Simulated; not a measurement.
Rows from a G0W0 calculation on ZrS2 (2H monolayer) (G0W0 on PBEsol, plane waves, PAW; PAW set soft_1; 6×6×1 mesh, 286 empty bands, screening to 54 eV, PAW set soft_1 files), in eV. Spin-orbit coupling is left out.

```
row                       k  band   start       Σx  Σc at the solution      Vxc
  A  (0.000, -0.500, 0.000)    c2  -2.654  -11.472              -5.678  -18.283
  B   (0.167, 0.167, 0.000)    c2  -3.107  -10.098              -4.722  -15.826
  C   (0.167, 0.167, 0.000)    c1  -5.735   -9.843              -4.181  -14.927
  D  (0.000, -0.500, 0.000)    c1  -5.875   -9.496              -3.623  -13.880
  E  (0.000, -0.500, 0.000)    v1  -7.244  -17.940               2.378  -15.154
  F   (0.167, 0.167, 0.000)    v1  -6.897  -17.911               2.259  -15.228
```

Question: Work out each quasiparticle level and how far it moved.

The quasiparticle equation reads E = start + Σx + Σc(E) − Vxc.

```
row  E (eV)  shift (eV)
  A  -1.520      +1.134
  B  -2.102      +1.006
  C  -4.832      +0.903
  D  -5.114      +0.761
  E  -7.651      −0.407
  F  -7.321      −0.424
```

The gap over the computed points goes from 0.98 eV to 2.21 eV.

Limits: not at the basis limit; coarse mesh for a sheet; no spin-orbit coupling.

Cost of the run (G0W0, PBEsol, ZrS2, 3 atoms, k-mesh 6×6×1, cutoff 420 eV, 286 empty bands, screening cutoff 54 eV, contour deformation): 1.7 min of wall time on 4 threads of Arm Neoverse V1, shared host.

[Paths, hosts, dates, memory and timing lines, banners, echoed tables and standing remarks are left out of the program output.]

[Logs are printed without paths, hosts, clocks, repeated set-up lines and the standing remarks that a program may print on its own settings, such as how far it seeks lower states.]

[Runs of the session that timed out or met a known fault of the program may be left out.]

[Cells called generated may have been cut or substituted from an entry of the Crystallography Open Database or the Materials Project.]

[Hosts, paths, dates, database ids (printed as entryN), source tags and the programs' standing remarks are cut or masked in the printed files.]
